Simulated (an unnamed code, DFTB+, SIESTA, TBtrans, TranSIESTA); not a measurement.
**Green-function transport: 1,3-propanediamine between two Au chains**

Which level of theory is enough for the transmission of 1,3-propanediamine between two Au chains? The current runs along the third cell vector; the first and last atoms are layers of the leads.

Calculated with SIESTA 5.4.2, TranSIESTA 5.4.2, TBtrans 5.4.2, the unnamed code and DFTB+ 25.1; PBE, numerical atomic orbitals (DZP), PseudoDojo norm-conserving files converted to PSML; other levels are named step by step, in the first sound run; inputs show where later runs differ.

## Step 1: Set-up

The cell holds 25 atoms: 10 Au, 10 H, 2 N and 3 C. Cell: a = 9.466 Å, b = 9.000 Å, c = 32.037 Å, α = 90.0°, β = 90.0°, γ = 90.0°. Regions: left electrode layer, 3 atoms (3 Au); scattering region, 19 atoms (4 Au, 10 H, 2 N and 3 C); right electrode layer, 3 atoms (3 Au). Vacuum lies along a and b. The structure's axis is c.

Coordinates:

```xyz
25
Lattice="9.4664 0.0000 0.0000 0.0000 9.0000 0.0000 0.0000 0.0000 32.0369" Properties=species:S:1:pos:R:3
Au    4.7332    4.5000    1.3000
Au    4.7332    4.5000    3.9000
Au    4.7332    4.5000    6.5000
Au    4.7332    4.5000    9.1000
Au    4.7332    4.5000   11.7000
H     3.3381    3.6858   13.5506
H     3.3381    5.3142   13.5506
N     3.9516    4.5000   13.5518
H     5.4192    3.6177   14.7472
H     5.4192    5.3823   14.7472
C     4.7701    4.5000   14.7600
H     3.2500    3.6170   16.0184
H     3.2500    5.3830   16.0184
C     3.9021    4.5000   16.0184
C     4.7701    4.5000   17.2769
H     5.4192    5.3823   17.2896
H     5.4192    3.6177   17.2896
N     3.9516    4.5000   18.4851
H     3.3381    5.3142   18.4862
H     3.3381    3.6858   18.4862
Au    4.7332    4.5000   20.3369
Au    4.7332    4.5000   22.9369
Au    4.7332    4.5000   25.5369
Au    4.7332    4.5000   28.1369
Au    4.7332    4.5000   30.7369
```

## Step 2: Bulk run of the lead

First the electrode alone: a periodic run of one principal layer, saved for the self-energies. Its Fermi level is the reference for all that follows.

ELEC.fdf reads:

```
SystemLabel ELEC
NumberOfAtoms 3
NumberOfSpecies 4
%block ChemicalSpeciesLabel
  1 79 Au
  2 1 H
  3 7 N
  4 6 C
%endblock ChemicalSpeciesLabel
LatticeConstant 1.0 Ang
%block LatticeVectors
  9.466413 0.000000 0.000000
  0.000000 9.000000 0.000000
  0.000000 0.000000 7.800000
%endblock LatticeVectors
AtomicCoordinatesFormat Ang
%block AtomicCoordinatesAndAtomicSpecies
  4.733207 4.500000 1.300000 1
  4.733207 4.500000 3.900000 1
  4.733207 4.500000 6.500000 1
%endblock AtomicCoordinatesAndAtomicSpecies
XC.Functional GGA
XC.Authors PBE
PAO.BasisSize DZP
PAO.EnergyShift 0.01 Ry
PAO.SplitNorm 0.15
Mesh.Cutoff 300 Ry
ElectronicTemperature 300 K
Spin non-polarized
MaxSCFIterations 200
SCF.MustConverge true
SCF.DM.Tolerance 0.0001
SCF.H.Tolerance 0.001 eV
SCF.Mixer.Method Pulay
SCF.Mixer.Weight 0.1
SCF.Mixer.History 10
WriteMullikenPop 1
%block kgrid.MonkhorstPack
  1 0 0 0.0
  0 1 0 0.0
  0 0 40 0.0
%endblock kgrid.MonkhorstPack
Diag.ParallelOverK true
TS.HS.Save true
```

Launch:

```console
> OMP_NUM_THREADS=1 siesta ELEC.fdf > dzp.lead.out
```

Log:

```text
[set-up: chosen lines alone; mixer, timer, moment and ruler lines and repeats of a warning are left out throughout]
                           *  WELCOME TO SIESTA  *
reinit: Reading from file ELEC.fdf
reinit: System Label: ELEC
Semicore shell(s) with  8 electrons included in the valence for Au
%block PAO.Basis                 # Define Basis set
# WARNING: This information might be incomplete!
Au                    5                    # Species label, number of l-shells
 n=5   0   1                         # n, l, Nzeta
   2.437
   1.000
 n=6   0   2                         # n, l, Nzeta
   6.130      4.444
   1.000      1.000
 n=5   1   1                         # n, l, Nzeta
   2.867
   1.000
 n=6   1   1                         # n, l, Nzeta
   6.130
   1.000
 n=5   2   2                         # n, l, Nzeta
   4.668      3.122
   1.000      1.000
H                     1                    # Species label, number of l-shells
 n=1   0   2 P   1                   # n, l, Nzeta, Polarization, NzetaPol
   5.233      3.529
   1.000      1.000
N                     2                    # Species label, number of l-shells
 n=2   0   2                         # n, l, Nzeta
   3.944      2.617
   1.000      1.000
 n=2   1   2 P   1                   # n, l, Nzeta, Polarization, NzetaPol
   4.781      3.167
   1.000      1.000
C                     2                    # Species label, number of l-shells
 n=2   0   2                         # n, l, Nzeta
   4.484      3.048
   1.000      1.000
 n=2   1   2 P   1                   # n, l, Nzeta, Polarization, NzetaPol
   5.436      3.692
   1.000      1.000
%endblock PAO.Basis
siesta: System type = chain
initatomlists: Number of atoms, orbitals, and projectors:      3    57    75
redata: Spin configuration                          = none
redata: Mesh Cutoff                                 =   300.0000 Ry
redata: Max. number of SCF Iter                     =      200
Total number of electrons:    57.000000
siesta: k-grid: Number of k-points = 21
Attempting to read DM from file... Failed...
InitMesh: MESH = 100 x 96 x 90 = 864000
InitMesh: Mesh cutoff (required, used) =   300.000   308.412 Ry
[...]
iscf     Eharris(eV)        E_KS(eV)     FreeEng(eV)     dDmax    Ef(eV) dHmax(eV)
   scf:    1   -12036.651903   -12069.793401   -12069.800908  2.848798 -1.172446 18.677572
   scf:    2   -12085.591318   -12078.174142   -12078.185577  0.502006 -2.373609 13.229526
   scf:    3   -12088.148775   -12086.634018   -12086.642643  1.531273 -5.355612  0.904515
   scf:    4   -12086.680083   -12086.687253   -12086.703126  0.134634 -5.126348  0.357353
   scf:    5   -12086.693671   -12086.691709   -12086.707083  0.034870 -5.239770  0.045894
   scf:    6   -12086.691659   -12086.691684   -12086.707086  0.000490 -5.242881  0.051257
   scf:    7   -12086.691265   -12086.691560   -12086.707254  0.008846 -5.232262  0.012822
   scf:    8   -12086.691627   -12086.691594   -12086.707261  0.001054 -5.234366  0.005271
mix: Pulay -- inversion failed, > SVD [rank/size] 4 / 7
   scf:    9   -12086.691618   -12086.691606   -12086.707262  0.000303 -5.234881  0.002651
   scf:   10   -12086.691608   -12086.691607   -12086.707262  0.000037 -5.234945  0.002389
   scf:   11   -12086.691610   -12086.691609   -12086.707262  0.000042 -5.235016  0.002076
   scf:   12   -12086.691617   -12086.691613   -12086.707262  0.000133 -5.235195  0.001103
   scf:   13   -12086.691621   -12086.691617   -12086.707263  0.000147 -5.235488  0.000017
   scf:   14   -12086.691617   -12086.691617   -12086.707263  0.000001 -5.235485  0.000007
SCF Convergence by DM+H criterion
max |DM_out - DM_in|         :     0.0000014536
max |H_out - H_in|      (eV) :     0.0000069759
SCF cycle converged after 14 iterations
[...]
siesta: E_KS(eV) =           -12086.6916
[...]
Max    0.000001    constrained
[...]
siesta: Final energy (eV):
siesta:  Band Struct. =   -1936.370213
siesta:       Kinetic =    3495.392362
siesta:       Hartree =    8693.783175
siesta:         Edftu =       0.000000
siesta:       Eso     =       0.000000
siesta:    Ext. field =       0.000000
siesta:         Exch. =   -2005.524647
siesta:         Corr. =    -120.420159
siesta:     Bulk bias =       0.000000
siesta:   Exch.-corr. =   -2125.944806
siesta:  Ion-electron =  -21294.568064
siesta:       Ion-ion =    -855.354285
siesta:       Ekinion =       0.000000
siesta: D3 dispersion =       0.000000
siesta:         Total =  -12086.691617
siesta:         Fermi =      -5.235485
[...]
WARNING: BASIS_ENTHALPY and BASIS_HARRIS_ENTHALPY files are deprecated. They will be removed in future releases.
[...]
Mulliken Atomic Populations:
Atom #   charge [q] valence [e]  Species
     1    -0.000000   19.000000  Au
     2    -0.000000   19.000000  Au
     3     0.000000   19.000000  Au
--------------------
 Total     0.000000
[...]
InitMesh               1       0.021       0.021     0.15
[...]
Job completed
Job completed
```

Run time: 14 s. Hardware: 1 MPI rank of Intel Xeon 6975P-C (Granite Rapids), shared host; peak memory 0.29 GiB.

Numbers from this step:

| Quantity | Value |
| --- | --- |
| free energy | -12086.7073 eV |
| Fermi energy | -5.235 eV |
| orbitals | 57 |
| largest coupling past the next principal layer | 0 eV |

SIESTA lists orbital radii in bohr. The longest on the lead's atoms, 6.13 bohr, is 3.24 Å, so two such orbitals overlap up to 6.49 Å; the nearest atoms of layers two apart are 10.40 Å apart. The projectors of the pseudopotentials let the Hamiltonian reach a little farther than the overlap.

The open system couples each principal layer to its neighbours alone. The stored Hamiltonian has no element past the next layer.

(Continued in part 2 of 4.)

[Logs are printed without paths, hosts, clocks, repeated set-up lines and the standing remarks that a program may print on its own settings, such as how far it seeks lower states.]

[Hosts, paths, dates, database ids (printed as entryN), source tags and the programs' standing remarks are cut or masked in the printed files.]

[The hand estimate by Mott's formula is printed only where it lies within 25 % of the full integral.]
